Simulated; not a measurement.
# Quasiparticle gap of SnSe2 (1T monolayer)

How far does one-shot GW move the PBE gap of SnSe2 (1T monolayer)?

Main program and level: unnamed code; PBE, then G0W0 on it, plane waves, PAW.

Report form: the programs' logs are mostly left out.

### 1. The structure

The cell holds 3 atoms: 1 Sn and 2 Se. Its edges and angles: a = 3.870 Å, b = 3.870 Å, c = 33.500 Å, α = 90.0°, β = 90.0°, γ = 120.0°. It derives from Se2Sn1. Vacuum lies along c.

The start is a generated structure, not a measured one. At the settings of the band run the largest force is still 0.08 eV/Å. The Coulomb interaction is cut off across the vacuum.

### 2. Relaxation

The structure is relaxed first.

This step: DFT, PBE-D3(BJ), plane waves, PAW; PAW set soft_1.

Contents of input.yaml:

```yaml
crystal:
  lattice:
    - [3.87, 0.0, 0.0]
    - [-1.935, 3.3515183126, 0.0]
    - [0.0, 0.0, 33.5]
  atoms:
    - { symbol: Sn, position: [0.0, 0.0, 0.5] }
    - { symbol: Se, position: [0.3333333333, 0.6666666667, 0.5471641791] }
    - { symbol: Se, position: [0.6666666667, 0.3333333333, 0.4528358209] }
  periodic: [true, true, false]
kpoints:
  mp_grid: { grid: [6, 6, 1] }
hamiltonian:
  xc: pbe
  dispersion: d3bj
  pseudopotentials: { kind: paw, paw: { folder: soft_1 } }
scf:
  occupations: { method: fermi_dirac, width: 0.02 }
relax:
  f_tol: 0.01
  max_steps: 100
  cell: {}
```

Command:

```
$ dft run input.yaml --threads 3 --pin off --max-ram 92160MiB --backend cuda --events-out ev --progress --plain --runs-dir out --devices 1 --max-vram 13GiB
```

Wall time 27 s (1 × NVIDIA H100 80GB HBM3 (shared by 6 runs) with 3 threads of AMD EPYC 7R13 (Zen 3), shared host); peak memory 1 GiB; 53 s of CPU time.

Step by step:

```tsv
step	energy less that of the first step (eV)	largest force component (eV/Å)	volume (Å³)
1	0.0000	0.0454	434.51
2	-0.0033	0.2028	425.32
3	-0.0075	0.0276	426.20
4	-0.0076	0.0004	425.38
5*	-0.0075	0.0004	425.38
```

Relaxation steps marked * repeat the geometry before them on a plane-wave basis chosen anew for their cell, so energy and pressure can jump there.

Forces are held to the 12 operations that the run works with; a distortion that breaks them can't arise in this run.

```tsv
cell as run	before	after	change
a (Å)	3.870	3.829	-1.1 %
b (Å)	3.870	3.829	-1.1 %
```

The atoms that moved most (Å, along periodic axes as changes of fractional coordinates times the final cell, across vacuum about the mean position):

```tsv
atom	dx	dy	dz	length
Se2	0.000	0.000	0.018	0.018
Se3	0.000	0.000	-0.018	0.018
```

The relaxed structure:

```
Sn Se
1.0
     3.82912    0.00000    0.00000
    -1.91456    3.31612    0.00000
     0.00000    0.00000   33.50000
Sn Se
1 2
Cartesian
  0.0000 0.0000 16.7500
  0.0000 2.2107 18.3481
  1.9146 1.1054 15.1519
```

The program's warnings for this run: band table not solved further.

### 3. Bands along the symmetry lines

Levels along a band path and on the mesh show where this functional puts the band edges.

This step: DFT, PBE, plane waves, PAW; PAW set soft_1.

The cell differs from the one that the last finished run ended in (c 33.500 → 29.600 Å).

Contents of input.yaml:

```yaml
crystal:
  lattice:
    - [3.8291208145, 0.0, 0.0]
    - [-1.9145604073, 3.3161158995, 0.0]
    - [0.0, 0.0, 29.6]
  atoms:
    - { symbol: Sn, position: [0.0, 0.0, 0.5] }
    - { symbol: Se, position: [0.3333333333, 0.6666666667, 0.5539893705] }
    - { symbol: Se, position: [0.6666666667, 0.3333333333, 0.4460106295] }
  periodic: [true, true, false]
kpoints:
  mp_grid: { grid: [6, 6, 1] }
  band_path:
    path:
      - [0, 0, 0]
      - [0.5, 0, 0]
      - [0.3333333333333, 0.3333333333333, 0]
      - [0, 0, 0]
    npoints: 10
hamiltonian:
  xc: pbe
  pseudopotentials: { kind: paw, paw: { folder: soft_1 } }
scf:
  occupations: { method: fermi_dirac, width: 0.02 }
  n_extra_bands: 5
output:
  eigenvalues: true
  forces: true
  stress: true
  write_density: true
  write_potential: true
  elf: true
  volumetric_format: npy
```

It took 16 s on 1 × NVIDIA H100 80GB HBM3 (shared by 6 runs) with 3 threads; peak memory 1 GiB; 23 s of CPU time.

This step gave:

```yaml
filled_bands: 23
gap: 0.7749 eV
valence_top_at: k = (0.100, 0.000, 0.000)
conduction_bottom_at: M
least_direct_gap: 1.118 eV
cell_height: 29.60 Å
thickness_between_outer_atoms: 3.196 Å
ionisation_potential_top_face: 5.970 eV
electron_affinity_top_face: 5.195 eV
```

Over mesh and path the gap is 0.775 eV, from k = (0.100, 0.000, 0.000) to k = (0.500, 0.000, 0.000). The least direct gap found is 1.118 eV, at k = (0.500, 0.000, 0.000). On the 6×6×1 mesh alone the same run gives 0.786 eV, so that mesh misses an edge of PBE: 0.786 − 0.775 = +0.011 eV.

Electronic bands along the path, in eV, zero at the top of the highest nominally filled band:

```tsv
point	band 20	band 21	band 22	band 23	band 24	band 25	band 26	band 27
Γ	-0.46	-0.46	-0.07	-0.07	1.59	3.11	4.62	4.62
halfway	-1.90	-1.55	-0.86	-0.10	1.84	4.08	5.46	5.52
M	-2.32	-2.19	-0.75	-0.34	0.77	4.08	5.35	5.62
halfway	-3.05	-2.56	-0.89	-0.71	1.54	5.07	5.23	5.71
K	-3.63	-3.26	-0.87	-0.87	1.79	5.22	5.22	6.58
halfway	-2.78	-1.47	-0.93	-0.50	2.17	4.69	5.05	5.59
Γ	-0.46	-0.46	-0.07	-0.07	1.59	3.11	4.62	4.62
```

Valence density in the ca plane at fractional y = 0.000, with atoms of Sn within 0.2 Å of it. It is the smooth field of the valence electrons, not physical close to the nuclei.

Values in units of 1e0 e/Å³, 6 rows by 16 columns, each cell a mean:
```
0.0 0.0 0.0 0.0 0.0 0.0 0.0 0.2 4.1 2.7 0.1 0.0 0.0 0.0 0.0 0.0
0.0 0.0 0.0 0.0 0.0 0.0 0.1 0.2 0.4 0.4 0.2 0.1 0.0 0.0 0.0 0.0
0.0 0.0 0.0 0.0 0.0 0.0 0.1 0.3 0.2 0.2 0.3 0.1 0.0 0.0 0.0 0.0
0.0 0.0 0.0 0.0 0.0 0.0 0.1 0.3 0.2 0.2 0.3 0.1 0.0 0.0 0.0 0.0
0.0 0.0 0.0 0.0 0.0 0.0 0.1 0.2 0.9 0.7 0.1 0.0 0.0 0.0 0.0 0.0
0.0 0.0 0.0 0.0 0.0 0.0 0.0 0.2 5.7 3.8 0.1 0.0 0.0 0.0 0.0 0.0
```
Columns run along c (16.0 Å, from fractional 0.20 to 0.74 of the cell), rows up along a (3.8 Å). Atoms in or near the plane, at fractional coordinates: Sn at (0.50, 0.00).

ELF in the ca plane at fractional y = 0.000, with atoms of Sn within 0.2 Å of it. It is the smooth field of the valence electrons, not physical close to the nuclei.

Ten even steps from '0' (0.00) to '9' (0.73), each cell a mean:
```
00000000000000000001232000232100000000000000
00000000000000000112343222343211000000000000
00000000000000012456764333467654210000000000
00000000000000135899986323689997521000000000
00000000000000147999986213689999741000000000
00000000000000136899986323689998631000000000
00000000000000024678875333578876420000000000
00000000000000001234553333355432100000000000
00000000000000000001333101332100000000000000
00000000000000000001232000232000000000000000
```
Columns run along c (16.0 Å, from fractional 0.20 to 0.74 of the cell), rows up along a (3.8 Å). Atoms in or near the plane, at fractional coordinates: Sn at (0.50, 0.00).

### 4. One-shot GW

G0W0 replaces the xc potential by a self-energy built once from the orbitals of the start. Levels are corrected in the window of bands that the input names, at points of the mesh.

This step: G0W0 on PBE, plane waves, PAW; PAW set soft_1.

input.yaml, the sections that differ from step 3:

```yaml
kpoints:
  mp_grid: { grid: [6, 6, 1] }
scf:
  occupations: { method: fixed }
  convergence: { dr2_threshold: 1.0e-10 }
gw:
  n_empty_bands: 499
  ecut_chi: 70.0
  qp_bands: [v2, c2]
  qp_kpoints: band_edges
  screening: { model: contour_deformation }
# crystal, hamiltonian: as in step 3
# output: removed
```

Elapsed: 54 s, on 1 × NVIDIA H100 80GB HBM3 (shared by 6 runs) with 3 threads; peak memory 2 GiB.

Numbers from this step:

| Property | Result |
| --- | --- |
| bands summed | 522 |
| plane waves in the screening matrix | 527 |
| q-points in the mesh | 36 |
| G0W0 gap over the corrected points | 1.712 eV |
| k of the valence top | 0, 0.1667, 0 |
| k of the conduction bottom | 0, -0.5, 0 |
| starting gap on the mesh | 0.7858 eV |
| Z at the valence top | 0.7142 |
| Z at the conduction bottom | 0.7422 |
| least direct G0W0 gap over the corrected points | 2.073 eV |

Over 6 of 7 irreducible mesh points the G0W0 gap is 1.712 eV, from k = (0.000, 0.167, 0.000) to k = (0.000, -0.500, 0.000). The PBE gap of this run on the mesh is 0.786 eV. The two states that bound the G0W0 gap lie that far apart at the start, so the correction of the gap is 1.712 − 0.786 = +0.926 eV.

Labels follow the order of the start: v1 is the top filled band, c1 the lowest empty one; levels that stay degenerate share a row, the window can cut a multiplet, doubted levels are not marked in this list, bands outside the window were not corrected, and the list may be a part of the corrected levels. The levels before and after the correction (eV, zero at the valence-band top of each column):

```tsv
	conduction bottom	valence top
Kohn-Sham	0.79	0.00
G0W0	1.71	0.00
```

```tsv
	level	occupation	energy (eV)
Kohn-Sham	(0 0.167 0) v2	2	-0.956
Kohn-Sham	(0 0.167 0) v1	2	0.000
Kohn-Sham	(0 0.167 0) c1	0	2.247
Kohn-Sham	(0 0.167 0) c2	0	3.869
Kohn-Sham	(0 -0.5 0) v2	2	-0.735
Kohn-Sham	(0 -0.5 0) v1	2	-0.332
Kohn-Sham	(0 -0.5 0) c1	0	0.786
Kohn-Sham	(0 -0.5 0) c2	0	4.094
G0W0	(0 0.167 0) v2	2	-1.073
G0W0	(0 0.167 0) v1	2	0.000
G0W0	(0 0.167 0) c1	0	3.293
G0W0	(0 0.167 0) c2	0	4.806
G0W0	(0 -0.5 0) v2	2	-0.836
G0W0	(0 -0.5 0) v1	2	-0.361
G0W0	(0 -0.5 0) c1	0	1.712
G0W0	(0 -0.5 0) c2	0	5.026
```

The parts of the quasiparticle energy for the two states that bound the G0W0 gap, in eV on the run's own scale (QP = start + Σx + Σc − Vxc, with Σc at the quasiparticle energy):

```tsv
edge	k	band	start	Σx	Σc	Vxc	Z	QP
valence top	(0.000, 0.167, 0.000)	23	−5.981	−17.470	1.565	−15.458	0.714	−6.428
conduction bottom	(0.000, -0.500, 0.000)	24	−5.195	−10.710	−2.623	−13.812	0.742	−4.716
```

### 5. Spin-orbit coupling

This run has two-component orbitals with spin-orbit coupling.

This step: DFT, PBE with spin-orbit coupling, plane waves, PAW; PAW set soft_1.

Contents of input.yaml:

```yaml
crystal:
  lattice:
    - [3.8291208145, 0.0, 0.0]
    - [-1.9145604073, 3.3161158995, 0.0]
    - [0.0, 0.0, 29.6]
  atoms:
    - { symbol: Sn, position: [0.0, 0.0, 0.5] }
    - { symbol: Se, position: [0.3333333333, 0.6666666667, 0.5539893705] }
    - { symbol: Se, position: [0.6666666667, 0.3333333333, 0.4460106295] }
  periodic: [true, true, false]
kpoints:
  mp_grid: { grid: [6, 6, 1] }
  band_path:
    path:
      - [0.0, 0.0, 0.0]
      - [0.5, 0.0, 0.0]
      - [0.3333333333, 0.3333333333, 0.0]
      - [0.1, 0.0, 0.0]
    npoints: 1
hamiltonian:
  xc: pbe
  pseudopotentials: { kind: paw_fr, paw: { folder: soft_1 } }
scf:
  occupations: { method: fermi_dirac, width: 0.02 }
  n_extra_bands: 10
magnetization:
  noncollinear: true
  spin_orbit: true
output:
  eigenvalues: true
  forces: true
  stress: true
```

It took 9 s on 1 × NVIDIA H100 80GB HBM3 (shared by 6 runs) with 3 threads; peak memory 1.1 GiB; 11 s of CPU time.

Numbers from this step:

```yaml
gap: 0.7295 eV
valence_top_at: Γ
conduction_bottom_at: M
least_direct_gap: 1.104 eV
cell_height: 29.60 Å
thickness_between_outer_atoms: 3.196 Å
ionisation_potential_top_face: 5.906 eV
electron_affinity_top_face: 5.177 eV
```

Over mesh and listed points the gap is 0.730 eV, from k = Γ to k = (0.500, 0.000, 0.000). The least direct gap found is 1.104 eV, at k = (0.500, 0.000, 0.000). PBE+SOC against PBE: 0.730 − 0.775 = −0.045 eV. Mesh, set of files and cutoff are the same, but the valence top lies at another k point, so this need not be the shift of one pair of states. The spin-orbit run sees mesh and listed points alone, so its gap is an upper bound: the coupling can move an edge off these points, and the change over the zone, its sign included where it is small, is not known.

### 6. Side by side

Each gap is the least one over the points named; times are wall times on shared hosts, not benchmarks. A G0W0 time includes the run's own self-consistent start. Runs with listed points see these and the mesh alone, so an edge that moves elsewhere is missed. Rows marked * are further runs, not shown as steps, whose inputs differ from the G0W0 step on the same start in the columns given; solver thresholds can differ too. Symmetry makes (0.500, 0.000, 0.000) and (0.000, -0.500, 0.000) one point.

```tsv
level	mesh	files, cutoff	bands summed, screening	points	gap (eV)	valence top	conduction bottom	least direct gap (eV)	time
PBE	6×6×1	soft_1 PAW, 420 eV	-	mesh and path	0.775	(0.100, 0.000, 0.000)	(0.500, 0.000, 0.000)	1.118	16 s
PBE+SOC	6×6×1	soft_1 PAW, 420 eV	-	mesh and listed points	0.730	Γ	(0.500, 0.000, 0.000)	1.104	9 s
G0W0@PBE*	6×6×1	soft_1 PAW, 420 eV	222, 38 eV	6 of 7 irreducible mesh points	1.687	(0.000, 0.167, 0.000)	(0.000, -0.500, 0.000)	2.070	26 s
G0W0@PBE	6×6×1	soft_1 PAW, 420 eV	522, 70 eV	6 of 7 irreducible mesh points	1.712	(0.000, 0.167, 0.000)	(0.000, -0.500, 0.000)	2.073	54 s
```

### 7. What came out

| Property | Result |
| --- | --- |
| PBE gap over mesh and path | 0.775 eV, from k = (0.100, 0.000, 0.000) to k = (0.500, 0.000, 0.000) |
| G0W0@PBE gap over 6 of 7 irreducible mesh points | 1.712 eV, from k = (0.000, 0.167, 0.000) to k = (0.000, -0.500, 0.000) |
| PBE+SOC gap over mesh and listed points | 0.730 eV |
| GW settings | 6×6×1 mesh, 499 empty bands, screening to 70 eV, PAW set soft_1 files |
| known limits | finite bands, screening cutoff and k mesh; no spin-orbit coupling in G0W0; screening cutoff under 40 eV in some runs |

In words: Over 6 of 7 irreducible mesh points the G0W0 gap is 1.712 eV, from k = (0.000, 0.167, 0.000) to k = (0.000, -0.500, 0.000). The PBE gap of this run on the mesh is 0.786 eV. The two states that bound the G0W0 gap lie that far apart at the start, so the correction of the gap is 1.712 − 0.786 = +0.926 eV. The valence state moves by −6.428 − (−5.981) = −0.447 eV and the conduction state by −4.716 − (−5.195) = +0.479 eV, on the run's own scale; with 222 bands the edge states move by −0.158 and +0.744 eV, so the split between the edges depends on the bands and cutoff. Over mesh and path, PBE puts the valence top at k = (0.100, 0.000, 0.000), where no G0W0 correction was computed. The G0W0 gap over the whole zone is therefore not known from this run; at its settings it can only be equal to or under the 1.712 eV found, and no correction is carried over from another point. For the start itself the gap is 0.775 eV over mesh and path and 0.786 eV on the mesh of the G0W0 run. From 222 bands and 38 eV to 522 bands and 70 eV the gap moves by 1.712 − 1.687 = +0.025 eV; bands and screening cutoff rise together, so their parts are not told apart. Two runs can't test a law of convergence, so the limit is not known. PBE+SOC against PBE: 0.730 − 0.775 = −0.045 eV. Mesh, set of files and cutoff are the same, but the valence top lies at another k point, so this need not be the shift of one pair of states. The spin-orbit run sees mesh and listed points alone, so its gap is an upper bound: the coupling can move an edge off these points, and the change over the zone, its sign included where it is small, is not known. What spin-orbit coupling does to the G0W0 levels was not computed, so no sum with the G0W0 gap is formed. The G0W0 runs are scalar-relativistic. No pair of G0W0 runs that differ in the mesh alone is shown (6×6×1 is a supercell whose nearest images lie 23 Å apart), so the error from the mesh is not known here. G0W0 is shown with one set of atomic data (soft_1 PAW), so the error from the files is not known here. A screening cutoff under 40 eV is crude: G0W0@PBE with 222 bands at 38 eV.

[Paths, hosts, dates, memory and timing lines, banners, echoed tables and standing remarks are left out of the program output.]

[Logs are printed without paths, hosts, clocks, repeated set-up lines and the standing remarks that a program may print on its own settings, such as how far it seeks lower states.]

[Runs of the session that timed out or met a known fault of the program may be left out.]

[Cells called generated may have been cut or substituted from an entry of the Crystallography Open Database or the Materials Project.]

[Hosts, paths, dates, database ids (printed as entryN), source tags and the programs' standing remarks are cut or masked in the printed files.]
